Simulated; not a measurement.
**From PBEsol to G0W0: Ga2AsP (zincblende [001] superlattice) (P-4m2)**

How far does one-shot GW move the PBEsol gap of Ga2AsP (zincblende [001] superlattice) (P-4m2)?

Program: an electronic-structure code. Level of theory: PBEsol, then G0W0 on it, plane waves, PAW. Results are calculated unless marked as measured.

Most raw output is cut from this account.

The structure was built from a prototype and need not be the compound's stable phase.

## (1) Starting point

The structure is tetragonal, space group P-4m2 (No. 115). Conventional cell: a = 3.926 Å, b = 3.926 Å, c = 5.554 Å, α = 90.00°, β = 90.00°, γ = 90.00°. Ga has 2 P at 2.38 Å and 2 As at 2.43 Å nearest. Nearest to As lie 4 Ga at 2.43 Å. Nearest to P lie 4 Ga at 2.38 Å. It derives from GaAs. Farther neighbours are not listed.

The start is a generated structure, not a measured one.

The logs state that the PAW files were generated under PBE.

## (2) Relaxation

The structure is relaxed first.

This step: DFT, PBEsol, plane waves, PAW; PAW set soft_1.

Input file input.yaml:

```yaml
crystal:
  lattice:
    - [3.9259275598, 0.0, 0.0]
    - [0.0, 3.9259275598, 0.0]
    - [0.0, 0.0, 5.5539592172]
  atoms:
    - { symbol: Ga, position: [0.0, 0.0, 0.1204266859] }
    - { symbol: As, position: [0.5, 0.0, 0.3795733141] }
    - { symbol: Ga, position: [0.5, 0.5, 0.6387199423] }
    - { symbol: P, position: [0.0, 0.5, 0.8795733141] }
kpoints:
  mp_grid: { grid: [6, 6, 4] }
hamiltonian:
  xc: pbesol
  pseudopotentials: { kind: paw, paw: { folder: soft_1 }, xc_functional: pbe }
scf:
  occupations: { method: fermi_dirac, width: 0.02 }
relax:
  f_tol: 0.015
  max_steps: 100
  cell: {}
output:
  write_density: true
  write_potential: true
  elf: true
  volumetric_format: npy
```

On the command line:

```sh
dft run input.yaml --threads 8 --pin off --max-ram 17510MiB --backend cpu --events-out ev --progress --plain --runs-dir out
```

Elapsed: 3.4 s, on 8 threads of Arm Neoverse V2, shared host; peak memory 0.46 GiB.

The steps of the relaxation:

| step | energy less that of the first step (eV) | largest force component (eV/Å) | pressure (GPa) | volume (Å³) |
| --- | --- | --- | --- | --- |
| 1 | 0.0000 | 0.0222 | -0.23 | 85.60 |
| 2 | -0.0003 | 0.0042 | -0.04 | 85.40 |
| 3* | -0.0003 | 0.0042 | -0.04 | 85.40 |

Relaxation steps marked * repeat the geometry before them on a plane-wave basis chosen anew for their cell, so energy and pressure can jump there.

The run keeps the 8 symmetry operations that it works with, so distortions that break them were not tested.

| conventional cell, symmetrised | before | after | change |
| --- | --- | --- | --- |
| a (Å) | 3.926 | 3.926 | +0.0 % |
| b (Å) | 3.926 | 3.926 | +0.0 % |
| c (Å) | 5.554 | 5.540 | -0.3 % |
| volume (Å³/atom) | 21.40 | 21.35 | -0.2 % |

Final coordinates:

```xyz
4
Lattice="3.9261 0.0000 0.0000 0.0000 3.9261 0.0000 0.0000 0.0000 5.5400" Properties=species:S:1:pos:R:3 pbc="T T T"
Ga    0.0000    0.0000    0.6689
As    1.9630    0.0000    2.1028
Ga    1.9630    1.9630    3.5368
P     0.0000    1.9630    4.8729
```

## (3) The PBEsol band structure

Levels along a band path and on the mesh show where this functional puts the band edges.

Input file input.yaml:

```yaml
crystal:
  lattice:
    - [3.9260928781, 0.0, 0.0]
    - [0.0, 3.9260928781, 0.0]
    - [0.0, 0.0, 5.5400331922]
  atoms:
    - { symbol: Ga, position: [0.0, 0.0, 0.1207339346] }
    - { symbol: As, position: [0.5, 0.0, 0.3795733141] }
    - { symbol: Ga, position: [0.5, 0.5, 0.6384126936] }
    - { symbol: P, position: [0.0, 0.5, 0.8795733141] }
kpoints:
  mp_grid: { grid: [6, 6, 4] }
  band_path:
    path:
      - [[0.0, 0.0, 0.0], [0.0, 0.5, 0.0], [0.5, 0.5, 0.0], [0.0, 0.0, 0.0], [0.0, 0.0, 0.5], [0.0, 0.5, 0.5], [0.5, 0.5, 0.5], [0.0, 0.0, 0.5]]
      - [[0.0, 0.5, 0.0], [0.0, 0.5, 0.5]]
      - [[0.5, 0.5, 0.0], [0.5, 0.5, 0.5]]
    npoints: 10
hamiltonian:
  xc: pbesol
  pseudopotentials: { kind: paw, paw: { folder: soft_1 }, xc_functional: pbe }
scf:
  occupations: { method: fermi_dirac, width: 0.02 }
  n_extra_bands: 5
output:
  eigenvalues: true
  forces: true
  stress: true
  write_density: true
  write_potential: true
  elf: true
  volumetric_format: npy
```

It took 2.4 s on 8 threads; peak memory 0.49 GiB.

This step gave:

| Quantity | Value |
| --- | --- |
| pressure | -0.04037 GPa |
| filled bands | 23 |
| gap | 1.040 eV |
| valence top at | Γ |
| conduction bottom at | Γ |
| least direct gap | 1.040 eV |

Over mesh and path the gap is 1.040 eV, direct, at k = Γ.

The electronic bands at the labelled points (eV, zero at the top of the highest nominally filled band):

| point | band 20 | band 21 | band 22 | band 23 | band 24 | band 25 | band 26 | band 27 |
| --- | --- | --- | --- | --- | --- | --- | --- | --- |
| Γ | -2.77 | -0.02 | 0.00 | 0.00 | 1.04 | 1.42 | 1.56 | 3.74 |
| halfway | -2.97 | -2.36 | -1.40 | -0.27 | 1.87 | 2.64 | 4.10 | 4.22 |
| X | -3.47 | -3.42 | -1.54 | -0.98 | 2.60 | 3.11 | 5.48 | 5.53 |
| halfway | -3.12 | -3.11 | -2.69 | -2.38 | 2.54 | 2.64 | 3.13 | 3.43 |
| M | -2.85 | -2.72 | -2.72 | -2.61 | 1.15 | 1.63 | 1.63 | 1.67 |
| halfway | -3.65 | -3.40 | -1.73 | -1.71 | 1.97 | 3.32 | 4.62 | 4.63 |
| Γ | -2.77 | -0.02 | 0.00 | 0.00 | 1.04 | 1.42 | 1.56 | 3.74 |
| halfway | -2.52 | -1.80 | -0.65 | -0.65 | 1.37 | 2.19 | 2.67 | 3.22 |
| Z | -2.00 | -2.00 | -1.48 | -1.48 | 1.73 | 2.11 | 3.36 | 3.49 |
| halfway | -1.84 | -1.76 | -1.69 | -1.21 | 2.24 | 2.52 | 4.11 | 4.33 |
| R | -1.47 | -1.18 | -1.13 | -0.88 | 1.20 | 1.24 | 4.38 | 4.49 |
| halfway | -3.43 | -3.15 | -1.99 | -1.98 | 3.17 | 3.19 | 4.04 | 4.19 |
| A | -3.63 | -3.63 | -3.48 | -3.45 | 4.57 | 4.65 | 4.70 | 4.70 |
| halfway | -3.57 | -3.35 | -1.32 | -1.17 | 2.78 | 2.94 | 5.25 | 5.40 |
| Z | -2.00 | -2.00 | -1.48 | -1.48 | 1.73 | 2.11 | 3.36 | 3.49 |
| jump to X | -3.47 | -3.42 | -1.54 | -0.98 | 2.60 | 3.11 | 5.48 | 5.53 |
| halfway | -2.37 | -2.33 | -1.50 | -0.93 | 2.16 | 2.38 | 4.43 | 4.61 |
| R | -1.47 | -1.18 | -1.13 | -0.88 | 1.20 | 1.24 | 4.38 | 4.49 |
| jump to M | -2.85 | -2.72 | -2.72 | -2.61 | 1.15 | 1.63 | 1.63 | 1.67 |
| halfway | -3.21 | -3.21 | -3.19 | -3.09 | 2.38 | 2.71 | 2.77 | 2.77 |
| A | -3.63 | -3.63 | -3.48 | -3.45 | 4.57 | 4.65 | 4.70 | 4.70 |

Valence density in the ca plane at fractional y = 0.000, with atoms of Ga and As within 0.2 Å of it. It is the smooth field of the valence electrons, not physical close to the nuclei.

Values in e/Å³, 10 rows by 15 columns, each cell a mean:
```
 2 14 16  3  0  0  0  0  0  0  0  0  0  0  0
 0  1  1  1  0  0  0  0  0  0  0  0  0  0  0
 0  0  0  0  1  1  1  0  0  0  0  0  0  0  0
 0  0  0  1  1  5  5  1  0  0  0  0  0  0  0
 0  0  0  1  5 28 28  4  1  0  0  0  0  0  0
 0  0  0  1  3 16 16  2  0  0  0  0  0  0  0
 0  0  0  0  1  1  1  1  0  0  0  0  0  0  0
 0  0  1  1  0  0  0  0  0  0  0  0  0  0  0
 1  4  5  1  0  0  0  0  0  0  0  0  0  0  0
 3 26 29  5  1  0  0  0  0  0  0  0  0  0  0
```
Columns run along c (5.5 Å), rows up along a (3.9 Å). Atoms in or near the plane, at fractional coordinates: Ga at (0.12, 0.00), As at (0.38, 0.50).

Electrostatic potential energy in the ca plane at fractional y = 0.000, with atoms of Ga and As within 0.2 Å of it. With pseudopotentials it is smooth inside the atoms' cores, unlike the true potential.

Values in eV, 10 rows by 15 columns, each cell a mean:
```
 9 34 35 13 -1  7 10 11 11 12 12 11 11  8  0
-2  3  4 -2  2  6  7  9 10 11 11 11 11  9  5
 6  3  2  3 -2 -7 -7  0  7 10 11 11 11 10  9
10  9  7 -1 -7  4  4 -9  0  9 11 11 11 11 10
11 10  7 -6  3 33 33  0 -5  8 10 11 11 11 11
10 10  7 -4 -2 22 22 -4 -3  8 10 11 11 11 11
 8  7  6  2 -7 -8 -8 -7  4  9 11 11 11 11 10
 1 -2 -2  0  3  1  2  6  9 11 11 11 11 10  7
 1 20 22  4  0  7  9 10 11 11 11 11 11  9  2
15 37 38 19 -1  7 10 11 11 12 12 11 10  8 -1
```
Columns run along c (5.5 Å; values clipped at the 3rd and 97th percentile), rows up along a (3.9 Å). Atoms in or near the plane, at fractional coordinates: Ga at (0.12, 0.00), As at (0.38, 0.50).

## (4) G0W0 on the 4×4×4 mesh

G0W0 replaces the xc potential by a self-energy built once from the orbitals of the start. Levels are corrected in the window of bands that the input names, at points of the mesh.

This step: G0W0 on PBEsol, plane waves, PAW; PAW set soft_1.

input.yaml, the sections that differ from step 3:

```yaml
kpoints:
  mp_grid: { grid: [4, 4, 4] }
scf:
  occupations: { method: fixed }
gw:
  n_empty_bands: 165
  ecut_chi: 90.0
  qp_bands: [v2, c2]
  qp_kpoints: band_edges
  screening: { model: contour_deformation }
# crystal, hamiltonian: as in step 3
# output: removed
```

Wall time 31 s (8 threads); peak memory 1.3 GiB.

This step gave:

```
bands summed                                    : 188
RPA ε∞ on this mesh (eigenvalues)               : 19.08, 22.17, 22.17
plane waves in the screening matrix             : 157
q-points in the mesh                            : 64
G0W0 gap over the corrected points              : 1.613 eV
k of the valence top                            : 0, 0, 0
k of the conduction bottom                      : -0.5, -0.5, 0
starting gap on the mesh                        : 1.033 eV
Z at the valence top                            : 0.7620
Z at the conduction bottom                      : 0.7845
least direct G0W0 gap over the corrected points : 1.882 eV
```

Over 8 of 18 irreducible mesh points the G0W0 gap is 1.613 eV, from k = Γ to k = (-0.500, -0.500, 0.000). The PBEsol gap of this run on the mesh is 1.033 eV. Other states bound it: the two that bound the G0W0 gap lie 1.140 eV apart in PBEsol, so state for state the correction is 1.613 − 1.140 = +0.473 eV, while gap against gap it is 1.613 − 1.033 = +0.580 eV. The start of this run differs from the step before in mesh (6×6×4 and 4×4×4).

Labels follow the order of the start: v1 is the top filled band, c1 the lowest empty one; levels that stay degenerate share a row, the window can cut a multiplet, doubted levels are not marked in this list, bands outside the window were not corrected, and the list may be a part of the corrected levels. The levels before and after the correction (eV, zero at the valence-band top of each column):

|  | conduction bottom | valence top |
| --- | --- | --- |
| Kohn-Sham | 1.03 | 0.00 |
| G0W0 | 1.61 | 0.00 |

|  | level | occupation | energy (eV) |
| --- | --- | --- | --- |
| Kohn-Sham | Γ v2-v1 | 2 | 0.000 |
| Kohn-Sham | Γ c1 | 0 | 1.033 |
| Kohn-Sham | Γ c2 | 0 | 1.410 |
| Kohn-Sham | (-0.5 -0.5 0) v2 | 2 | -2.728 |
| Kohn-Sham | (-0.5 -0.5 0) v1 | 2 | -2.616 |
| Kohn-Sham | (-0.5 -0.5 0) c1 | 0 | 1.140 |
| Kohn-Sham | (-0.5 -0.5 0) c2 | 0 | 1.623 |
| G0W0 | Γ v2-v1 | 2 | 0.000 |
| G0W0 | Γ c1 | 0 | 1.882 |
| G0W0 | Γ c2 | 0 | 1.929 |
| G0W0 | (-0.5 -0.5 0) v2 | 2 | -2.812 |
| G0W0 | (-0.5 -0.5 0) v1 | 2 | -2.702 |
| G0W0 | (-0.5 -0.5 0) c1 | 0 | 1.613 |
| G0W0 | (-0.5 -0.5 0) c2 | 0 | 2.190 |

The parts of the quasiparticle energy for the two states that bound the G0W0 gap, in eV on the run's own scale (QP = start + Σx + Σc − Vxc, with Σc at the quasiparticle energy):

| edge | k | band | start | Σx | Σc | Vxc | Z | QP |
| --- | --- | --- | --- | --- | --- | --- | --- | --- |
| valence top | Γ | 22 | 7.488 | −17.092 | 1.337 | −15.416 | 0.762 | 7.149 |
| conduction bottom | (-0.500, -0.500, 0.000) | 24 | 8.628 | −7.069 | −3.651 | −10.855 | 0.784 | 8.762 |

## (5) Spin-orbit coupling in PBEsol

This run has two-component orbitals with spin-orbit coupling.

This step: DFT, PBEsol with spin-orbit coupling, plane waves, PAW; PAW set soft_1.

Input file input.yaml:

```yaml
crystal:
  lattice:
    - [3.9260928781, 0.0, 0.0]
    - [0.0, 3.9260928781, 0.0]
    - [0.0, 0.0, 5.5400331922]
  atoms:
    - { symbol: Ga, position: [0.0, 0.0, 0.1207339346] }
    - { symbol: As, position: [0.5, 0.0, 0.3795733141] }
    - { symbol: Ga, position: [0.5, 0.5, 0.6384126936] }
    - { symbol: P, position: [0.0, 0.5, 0.8795733141] }
kpoints:
  mp_grid: { grid: [6, 6, 4] }
  band_path:
    path:
      - [0.0, 0.0, 0.0]
      - [0.0, 0.5, 0.0]
      - [0.5, 0.5, 0.0]
      - [0.0, 0.0, 0.5]
      - [0.0, 0.5, 0.5]
      - [0.5, 0.5, 0.5]
    npoints: 1
hamiltonian:
  xc: pbesol
  pseudopotentials: { kind: paw_fr, paw: { folder: soft_1 }, xc_functional: pbe }
scf:
  occupations: { method: fermi_dirac, width: 0.02 }
  n_extra_bands: 10
magnetization:
  noncollinear: true
  spin_orbit: true
output:
  eigenvalues: true
  forces: true
  stress: true
```

It took 7.7 s on 8 threads; peak memory 1.1 GiB; 56 s of CPU time.

This step gave:

```yaml
pressure: -0.05379 GPa
gap: 0.9643 eV
valence_top_at: Γ
conduction_bottom_at: Γ
least_direct_gap: 0.9643 eV
```

Over mesh and listed points the gap is 0.964 eV, direct, at k = Γ. PBEsol+SOC against PBEsol: 0.964 − 1.040 = −0.076 eV, with the same mesh, set of files (read in its fully relativistic form for the spin-orbit run) and cutoff, and both edges at the same k points. The spin-orbit run sees mesh and listed points alone, so its gap is an upper bound: the coupling can move an edge off these points, the more so as this crystal has no centre of inversion, and the change over the zone, its sign included where it is small, is not known.

## (6) Side by side

Each gap is the least one over the points named; times are wall times on shared hosts, not benchmarks. A G0W0 time includes the run's own self-consistent start. Runs with listed points see these and the mesh alone, so an edge that moves elsewhere is missed. Rows marked * are further runs, not shown as steps, whose inputs differ from the G0W0 step on the same start in the columns given; solver thresholds can differ too.

| level | mesh | files, cutoff | bands summed, screening | points | gap (eV) | valence top | conduction bottom | least direct gap (eV) | time |
| --- | --- | --- | --- | --- | --- | --- | --- | --- | --- |
| PBEsol | 6×6×4 | soft_1 PAW, 420 eV | - | mesh and path | 1.040 | Γ | Γ | 1.040 | 2.4 s |
| PBEsol+SOC | 6×6×4 | soft_1 PAW, 420 eV | - | mesh and listed points | 0.964 | Γ | Γ | 0.964 | 7.7 s |
| G0W0@PBEsol* | 4×4×4 | soft_1 PAW, 420 eV | 64, 36 eV | 9 of 18 irreducible mesh points | 1.373 | Γ | (-0.500, -0.500, 0.000) | 1.708 | 8.7 s |
| G0W0@PBEsol | 4×4×4 | soft_1 PAW, 420 eV | 188, 90 eV | 8 of 18 irreducible mesh points | 1.613 | Γ | (-0.500, -0.500, 0.000) | 1.882 | 31 s |

## (7) What came out

```yaml
pbesol_gap_over_mesh_and_path: 1.040 eV, direct, at k = Γ
g0w0_pbesol_gap_over_8_of_18_irreducible_mesh_points: 1.613 eV, from k = Γ to k = (-0.500, -0.500, 0.000)
pbesol_soc_gap_over_mesh_and_listed_points: 0.964 eV
gw_settings: 4×4×4 mesh, 165 empty bands, screening to 90 eV, PAW set soft_1 files
known_limits: finite bands, screening cutoff and k mesh; no spin-orbit coupling in G0W0; d shells not analysed; screening cutoff under 40 eV in some runs
```

Over 8 of 18 irreducible mesh points the G0W0 gap is 1.613 eV, from k = Γ to k = (-0.500, -0.500, 0.000). The PBEsol gap of this run on the mesh is 1.033 eV. Other states bound it: the two that bound the G0W0 gap lie 1.140 eV apart in PBEsol, so state for state the correction is 1.613 − 1.140 = +0.473 eV, while gap against gap it is 1.613 − 1.033 = +0.580 eV. The valence state moves by 7.149 − 7.488 = −0.339 eV and the conduction state by 8.762 − 8.628 = +0.134 eV, on the run's own scale; with 64 bands the edge states move by +0.212 and +0.445 eV, so the split between the edges depends on the bands and cutoff. Both edges that PBEsol shows over mesh and path lie at k points where levels were corrected. G0W0 has the conduction bottom at another k point than that. Levels at other points were not corrected, so a lower G0W0 gap elsewhere in the zone is not ruled out. From 64 bands and 36 eV to 188 bands and 90 eV the gap moves by 1.613 − 1.373 = +0.240 eV; bands and screening cutoff rise together, so their parts are not told apart. Two runs can't test a law of convergence, so the limit is not known. PBEsol+SOC against PBEsol: 0.964 − 1.040 = −0.076 eV, with the same mesh, set of files (read in its fully relativistic form for the spin-orbit run) and cutoff, and both edges at the same k points. The spin-orbit run sees mesh and listed points alone, so its gap is an upper bound: the coupling can move an edge off these points, the more so as this crystal has no centre of inversion, and the change over the zone, its sign included where it is small, is not known. What spin-orbit coupling does to the G0W0 levels was not computed, so no sum with the G0W0 gap is formed. The G0W0 runs are scalar-relativistic. One-shot GW is known to converge slowly in bands for compounds with shallow d shells. The cell holds Ga; the filling of the d shell and its place against the gap were not analysed here. No pair of G0W0 runs that differ in the mesh alone is shown (4×4×4 is a supercell whose nearest images lie 16 Å apart), so the error from the mesh is not known here. G0W0 is shown with one set of atomic data (soft_1 PAW), so the error from the files is not known here. A screening cutoff under 40 eV is crude: G0W0@PBEsol with 64 bands at 36 eV.

[Paths, hosts, dates, memory and timing lines, banners, echoed tables and standing remarks are left out of the program output.]

[Logs are printed without paths, hosts, clocks, repeated set-up lines and the standing remarks that a program may print on its own settings, such as how far it seeks lower states.]

[Runs of the session that timed out or met a known fault of the program may be left out.]

[Cells called generated may have been cut or substituted from an entry of the Crystallography Open Database or the Materials Project.]

[Hosts, paths, dates, database ids (printed as entryN), source tags and the programs' standing remarks are cut or masked in the printed files.]

[Where an RPA ε∞ is given, it is that of the G0W0 mesh and is not shown converged in it. Names of k-points follow the symmetry that the program found, which can be lower than the space group named. Band edges on a path are those of the sampled points; other points can move an edge, and change direct to indirect where valleys lie close.]

[Hybrid gaps are those of their k-mesh and are not shown converged in it.]
